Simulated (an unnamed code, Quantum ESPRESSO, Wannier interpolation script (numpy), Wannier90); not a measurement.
# Spin Hall response of honeycomb Si sheet capped with I on both sides

Wanted: a Wannier model of honeycomb Si sheet capped with I on both sides with spin–orbit coupling and its spin Hall conductivity.

Method: PBE, plane waves, spinors with spin–orbit coupling; Wannier interpolation on the unnamed code's states.

## (1) Set-up

The cell holds 4 atoms: 2 Si and 2 I. Cell: a = 3.971 Å, b = 3.971 Å, c = 18.500 Å, α = 90.0°, β = 90.0°, γ = 120.0°. own sheet built from covalent radii, 13 A of vacuum; start for a relaxation. Vacuum lies along c.

 

## (2) Coarse relaxation

The built sheet is only a guess, so atoms and in-plane cell are relaxed first, cheaply: no spin–orbit coupling and a coarse mesh. The height of the cell is held.

Contents of input.yaml:

```yaml
crystal:
  lattice:
    - [3.97114, 0.0, 0.0]
    - [-1.98557, 3.439108, 0.0]
    - [0.0, 0.0, 18.5]
  atoms:
    - { symbol: Si, position: [0.33333333, 0.66666667, 0.51351351] }
    - { symbol: Si, position: [0.66666667, 0.33333333, 0.48648649] }
    - { symbol: I, position: [0.33333333, 0.66666667, 0.64864865] }
    - { symbol: I, position: [0.66666667, 0.33333333, 0.35135135] }
kpoints:
  mp_grid: { grid: [5, 5, 1] }
scf:
  occupations: { method: fermi_dirac, width: 0.05 }
  max_iter: 100
  lower_state_search: "off"
hamiltonian:
  xc: pbe
  pseudopotentials: { kind: paw, paw: { folder: soft_1 } }
relax:
  adjacent_minimum: "off"
  f_tol: 0.05
  max_steps: 40
  cell: { fix: [c, alpha, beta] }
```

The run is started by

```console
$ dft run input.yaml --threads 4 --pin off --max-ram 10240MiB --backend cpu --events-out ev --progress --plain --runs-dir out
```

Numbers of over 12 decimals in the logs are rounded to 6 here.

The program printed:

```text
Engine: dft, x86_64-unknown-linux-gnu
Pseudopotentials: kind: paw
Pseudopotential: Si, paw, valence charge 4, recommended cutoff 420 eV (normal), soft_1/Si.paw
Pseudopotential: I, paw, valence charge 17, recommended cutoff 420 eV (normal), soft_1/I.paw
Functional definition: PBE
  parameter kappa = 0.804
  parameter beta = 0.066725
  exchange = pbe_x(kappa = kappa, mu = beta*pi^2/3)
[...]
cell:  # Å, volume = 264.4050 Å³
    - [4.062409, 0, 0]
    - [-2.031205, 3.518150, 0]
    - [0, 0, 18.5]
  atoms:
    - { symbol: Si, position: [0.333333, 0.666667, 0.518177] }
    - { symbol: Si, position: [0.666667, 0.333333, 0.481823] }
    - { symbol: I, position: [0.333333, 0.666667, 0.652019] }
    - { symbol: I, position: [0.666667, 0.333333, 0.347981] }
[key lines of the parts left out:]
SCF converged after 7 iterations
Free energy (F): -16298.109012 eV
Fermi energy:    0.556388 eV
P = ⅓ Tr σ = 0.0480 GPa (0.480 kbar)
```

The job ended after 3.6 s (4 threads of Intel Xeon Platinum 8375C at 2.90GHz (Ice Lake), shared host; peak memory 0.58 GiB; 9.2 s of CPU time).

The steps of the relaxation:

```
step  energy less that of the first step (eV)  largest force component (eV/Å)  pressure (GPa)  volume (Å³)
   1                                   0.0000                          1.0998            1.32       252.66
   2                                  -0.1315                          0.3943           -0.02       256.84
   3                                  -0.1667                          0.0352            0.05       264.41
  4*                                  -0.1670                          0.0353            0.05       264.41
```

Relaxation steps marked * repeat the geometry before them on a plane-wave basis chosen anew for their cell, so energy and pressure can jump there.

The run keeps the 12 symmetry operations that it works with, so distortions that break them were not tested.

```
cell as run  before  after  change
      a (Å)   3.971  4.062  +2.3 %
      b (Å)   3.971  4.062  +2.3 %
```

The atoms that moved most (Å, along periodic axes as changes of fractional coordinates times the final cell, across vacuum about the mean position):

```
atom     dx     dy      dz  length
 Si1  0.000  0.000   0.086   0.086
 Si2  0.000  0.000  -0.086   0.086
  I4  0.000  0.000  -0.062   0.062
  I3  0.000  0.000   0.062   0.062
```

Final coordinates:

```cif
data_structure
_symmetry_space_group_name_H-M 'P 1'
_symmetry_Int_Tables_number 1
_cell_length_a 4.0624
_cell_length_b 4.0624
_cell_length_c 18.5000
_cell_angle_alpha 90.000
_cell_angle_beta 90.000
_cell_angle_gamma 120.000
_cell_volume 264.41
loop_
_atom_site_label
_atom_site_type_symbol
_atom_site_fract_x
_atom_site_fract_y
_atom_site_fract_z
_atom_site_occupancy
Si1 Si 0.33333 0.66667 0.51818 1
Si2 Si 0.66667 0.33333 0.48182 1
I3 I 0.33333 0.66667 0.65202 1
I4 I 0.66667 0.33333 0.34798 1
```

## (3) Relaxation

A finer mesh and a tighter force limit carry the relaxation on; a new start also renews the basis for the changed cell.

input.yaml, the sections that differ from step 2:

```yaml
crystal:
  lattice:
    - [4.0624091446, 0.0, 0.0]
    - [-2.0312045723, 3.5181495197, 0.0]
    - [0.0, 0.0, 18.5]
  atoms:
    - { symbol: Si, position: [0.3333333333, 0.6666666667, 0.5181770235] }
    - { symbol: Si, position: [0.6666666667, 0.3333333333, 0.4818229765] }
    - { symbol: I, position: [0.3333333333, 0.6666666667, 0.6520188628] }
    - { symbol: I, position: [0.6666666667, 0.3333333333, 0.3479811372] }
kpoints:
  mp_grid: { grid: [7, 7, 1] }
relax:
  adjacent_minimum: "off"
  f_tol: 0.01
  max_steps: 60
  cell: { fix: [c, alpha, beta] }
# scf, hamiltonian: as in step 2
```

The program printed:

```text
[...]
Crystal: 4 atoms, lattice volume = 264.405 Å³
Basis set: ecut = 420 eV, 5149 PW (Γ), exchange–correlation on 60×60×250 points (8 copies of the dense FFT grid, shifted against one another)
Bands: 26, of which v1, the nominal top of the filled ones, is band 21 counted from 1 (20 counted from 0)
Symmetry: 12 space group operations
[...]
k-points: 8 of 49
[...]
P = ⅓ Tr σ = 0.0011 GPa (0.011 kbar)
--- Relaxed structure (3 steps of the walk, 2 accepted, 1 SCFs on fresh bases) ---
[...]
cell:  # Å, volume = 264.3460 Å³
    - [4.061956, 0.0, 0]
    - [-2.030978, 3.517757, 0]
    - [0, 0, 18.5]
  atoms:
    - { symbol: Si, position: [0.333333, 0.666667, 0.518437] }
    - { symbol: Si, position: [0.666667, 0.333333, 0.481563] }
    - { symbol: I, position: [0.333333, 0.666667, 0.652318] }
    - { symbol: I, position: [0.666667, 0.333333, 0.347682] }
[key lines of the parts left out:]
SCF converged after 10 iterations
Free energy (F): -16298.136453 eV
Fermi energy:    0.576291 eV
```

The job ended after 3 s (4 threads; peak memory 0.6 GiB; 10 s of CPU time).

Step by step:

```
step  energy less that of the first step (eV)  largest force component (eV/Å)  pressure (GPa)  volume (Å³)
   1                                   0.0000                          0.0490            0.04       264.41
   2                                   0.0002                          0.0424           -0.03       263.85
   3                                  -0.0003                          0.0059            0.00       264.35
  4*                                  -0.0003                          0.0059            0.00       264.35
```

Relaxation steps marked * repeat the geometry before them on a plane-wave basis chosen anew for their cell, so energy and pressure can jump there. Relaxation step 2 was tried and not accepted.

The run keeps the 12 symmetry operations that it works with, so distortions that break them were not tested.

```
cell as run  before  after  change
      a (Å)   4.062  4.062  -0.0 %
      b (Å)   4.062  4.062  -0.0 %
```

## (4) Self-consistent run

Without spin–orbit coupling the spin Hall conductivity of a non-magnetic crystal vanishes, so the run uses two-component states. It also sets the energy scale for the windows of the Wannier step. A path through the zone is solved too, as a test for the model.

Contents of input.yaml:

```yaml
crystal:
  lattice:
    - [4.0619561204, 0.0, 0.0]
    - [-2.0309780602, 3.5177571893, 0.0]
    - [0.0, 0.0, 18.5]
  atoms:
    - { symbol: Si, position: [0.3333333333, 0.6666666667, 0.5184368438] }
    - { symbol: Si, position: [0.6666666667, 0.3333333333, 0.4815631562] }
    - { symbol: I, position: [0.3333333333, 0.6666666667, 0.652318372] }
    - { symbol: I, position: [0.6666666667, 0.3333333333, 0.347681628] }
kpoints:
  mp_grid: { grid: [6, 6, 1] }
  band_path:
    path:
      - [0.0, 0.0, 0.0]
      - [0.5, 0.0, 0.0]
      - [0.3333333333, 0.3333333333, 0.0]
      - [0.0, 0.0, 0.0]
    npoints: 15
scf:
  occupations: { method: fermi_dirac, width: 0.05 }
  n_extra_bands: 12
  max_iter: 120
  lower_state_search: "off"
hamiltonian:
  xc: pbe
  pseudopotentials: { kind: paw_fr, paw: { folder: soft_1 } }
magnetization:
  noncollinear: true
  spin_orbit: true
output:
  write_bands: true
  eigenvalues: true
checkpoint:
  write: ck
```

The program printed:

```text
[...]
non-collinear run that drives no moment, with spin-orbit: no starting moment large enough to seed its density (crystal.atoms[].spin), no starting occupations that ask for one, no magnetisation constraint and no magnetic field, so the semilocal B_xc is pinned to zero
Crystal: 4 atoms, lattice volume = 264.346 Å³
Basis set: ecut = 420 eV, 5149 PW (Γ)
Bands: 54, of which v1, the nominal top of the filled ones, is band 42 counted from 1 (41 counted from 0)
Symmetry: 12 space group operations + 12 with time reversal
[...]
k-points: 7 of 36
Projection manifold: j_resolved (fully-relativistic pseudo-atomic orbitals)
[...]
SCF iter   1: F=—  HF=-16304.403570 eV  |F-HF|=—  |Δ(HF+E_count)|=         —  Δρ=1.89e-2  dr2=9.51e-1  dr2_m=0.00e0 (ungated)  ethr=2.16e-3  |M|=0.00e0 ∫|m|=0.00e0 μB  |m|>n=0.0e0 m-floor=0.0e0 τ_xc=0.0e0  β_m=1.00  ⟨swp⟩=2.1  Hψ=1435  notcnv=0
[...]
spin=Noncollinear: LDOS preconditioning applied to the charge; magnetization (m_x, m_y, m_z) channels mix plain (no charge-response kernel on spin).
SCF iter   2: F=—  HF=-16304.467989 eV  |F-HF|=—  |Δ(HF+E_count)|=   6.44e-2  Δρ=8.29e-3  dr2=1.21e0  dr2_m=0.00e0 (ungated)  ethr=2.16e-3  |M|=0.00e0 ∫|m|=0.00e0 μB  |m|>n=0.0e0 m-floor=0.0e0 τ_xc=0.0e0  β_m=0.49  ⟨swp⟩=5.4  Hψ=694  notcnv=0  defer=26
[...]
spin=Noncollinear: Resta preconditioning applied to the charge; magnetization (m_x, m_y, m_z) channels mix plain (no charge-response kernel on spin).
SCF iter   3: F=—  HF=-16304.233910 eV  |F-HF|=—  |Δ(HF+E_count)|=   2.34e-1  Δρ=4.14e-3  dr2=4.54e-2  dr2_m=0.00e0 (ungated)  ethr=2.16e-3  |M|=0.00e0 ∫|m|=0.00e0 μB  |m|>n=0.0e0 m-floor=0.0e0 τ_xc=0.0e0  β_m=0.53  ⟨swp⟩=4.1  Hψ=378  notcnv=0  defer=34
[...]
SCF iter   8: F=-16304.232070 eV  HF=-16304.232070 eV  |F-HF|=1.16e-8  |Δ(HF+E_count)|=   1.01e-7  Δρ=3.28e-6  dr2=4.23e-8  dr2_m=0.00e0 (ungated)  ethr=2.38e-10  |M|=0.00e0 ∫|m|=0.00e0 μB  |m|>n=0.0e0 m-floor=0.0e0 τ_xc=0.0e0  ⟨swp⟩=15.6  Hψ=959  notcnv=0
SCF 1 converged in 8 iterations: F = -16304.232070 eV  dr2 = 4.23e-8
[...]
NSCF: frozen V_eff on 46 k-points
SCF converged after 8 iterations
Magnetization: |M| = 0.0000 μB,  M = (+0.0000, +0.0000, +0.0000) μB
Absolute magnetization: 0.0000 μB (∫|m|)
  site 0: m = (+0.0000, +0.0000, +0.0000) μB, |m| = 0.0000 μB  (R = 1.01 Å)
  site 1: m = (+0.0000, +0.0000, +0.0000) μB, |m| = 0.0000 μB  (R = 1.01 Å)
  site 2: m = (+0.0000, +0.0000, +0.0000) μB, |m| = 0.0000 μB  (R = 1.02 Å)
  site 3: m = (+0.0000, +0.0000, +0.0000) μB, |m| = 0.0000 μB  (R = 1.02 Å)
Free energy (F): -16304.232070 eV
[...]
Internal energy: -16304.230741 eV  (E = F + TS)
E sigma→0 (E₀):  -16304.231405 eV
Entropy (-TS):   -0.001329 eV (-0.332 meV/atom)
Fermi energy:    0.723494 eV
[...]
--- Band table (eV; the first three rows and the last of 7) ---
  k-point 0: bands = [... 38 lower, 0.0241, 0.0241, 0.5883, 0.5883, 0.8598, 0.8598, 1.8811, 1.8811, ... 8 higher]
  k-point 1: bands = [... 38 lower, -0.4653, -0.4653, 0.1733, 0.1733, 1.7492, 1.7492, 2.1273, 2.1273, ... 8 higher]
  k-point 2: bands = [... 38 lower, -0.8932, -0.8932, -0.1992, -0.1992, 1.3313, 1.3313, 2.4657, 2.4657, ... 8 higher]
  k-point 6: bands = [... 38 lower, -1.7611, -1.7611, -1.5528, -1.5528, 2.9992, 2.9992, 3.0347, 3.0347, ... 8 higher]
```

Wall time 17 s (4 threads); peak memory 1.3 GiB; 66 s of CPU time.

Read from the output:

* Fermi energy: 0.7235 eV
* gap, the smaller of mesh and path: 0.271 eV

The run, held to time reversal, converged; its Fermi energy lies at 0.72 eV on this program's zero.

## (5) Topological invariants

The run restarts from the converged density, follows the filled states over planes of the zone, and reads parities where the symmetry of the state allows it.

input.yaml, as its differences from that of step 4:

```diff
@@ -12,9 +12,2 @@
   mp_grid: { grid: [6, 6, 1] }
-  band_path:
-    path:
-      - [0.0, 0.0, 0.0]
-      - [0.5, 0.0, 0.0]
-      - [0.3333333333, 0.3333333333, 0.0]
-      - [0.0, 0.0, 0.0]
-    npoints: 15
 scf:
@@ -30,6 +23,5 @@
   spin_orbit: true
+checkpoint:
+  read: ck
 output:
-  write_bands: true
-  eigenvalues: true
-checkpoint:
-  write: ck
+  topological_invariants: true
```

The program printed:

```text
[...]
Crystal: 4 atoms, lattice volume = 264.346 Å³
Basis set: ecut = 420 eV, 5149 PW (Γ)
Bands: 54, of which v1, the nominal top of the filled ones, is band 42 counted from 1 (41 counted from 0)
Symmetry: 12 space group operations + 12 with time reversal
[...]
k-points: 7 of 36
[...]
--- Topological invariants of the lowest 42 bands, as many as the electrons (of this functional, at the state reached) ---
  two sampled axes: the sheet's index is ν = 0
  bands 42 and 43 are separated throughout the plane, as estimated from the states at the SCF's k-points
  smallest direct gap kept (no minimum is searched for): 0.2715 eV, known to 6.3e-4 eV, at k = (0.0000, 0.0000, 0.0000) in reciprocal vectors
  plane       ν
  k3 = 0      0
[key lines of the parts left out:]
Converged-ψ floor refinement (derivative, response, wavefunction or occupation consumer): ⟨swp⟩=9.6  Hψ=1917  notcnv=0
SCF converged after 3 iterations
Magnetization: |M| = 0.0000 μB,  M = (+0.0000, +0.0000, +0.0000) μB
Free energy (F): -16304.232070 eV
Fermi energy:    0.723484 eV
```

Elapsed: 14 s, on 4 threads; peak memory 1.3 GiB.

Planes of the zone:

```
normal   place  result
    b3  centre   ν = 0
```

Odd-parity filled bands at the time-reversal-invariant points:

```
              k  odd bands
(0.0, 0.0, 0.0)         18
(0.0, 0.5, 0.0)         22
(0.5, 0.0, 0.0)         22
(0.5, 0.5, 0.0)         22
```

The Z₂ index is 0: no edge states are protected by time reversal.

[end of part 1 of 2]

[Logs and program files are shortened in this print: banners, set-up blocks, solver, clock and traceback lines can be left out without a mark of their own.]

[Logs are printed without paths, hosts, clocks, repeated set-up lines and the standing remarks that a program may print on its own settings, such as how far it seeks lower states.]

[Hosts, paths, dates, database ids (printed as entryN), source tags and the programs' standing remarks are cut or masked in the printed files.]

[Where a cell is said to come from a database of computed structures, the database is the Materials Project.]

[Lattice constants of own cells that a recipe calls measured were typed without a cited source.]

[This study's Quantum ESPRESSO runs used version 7.5.]
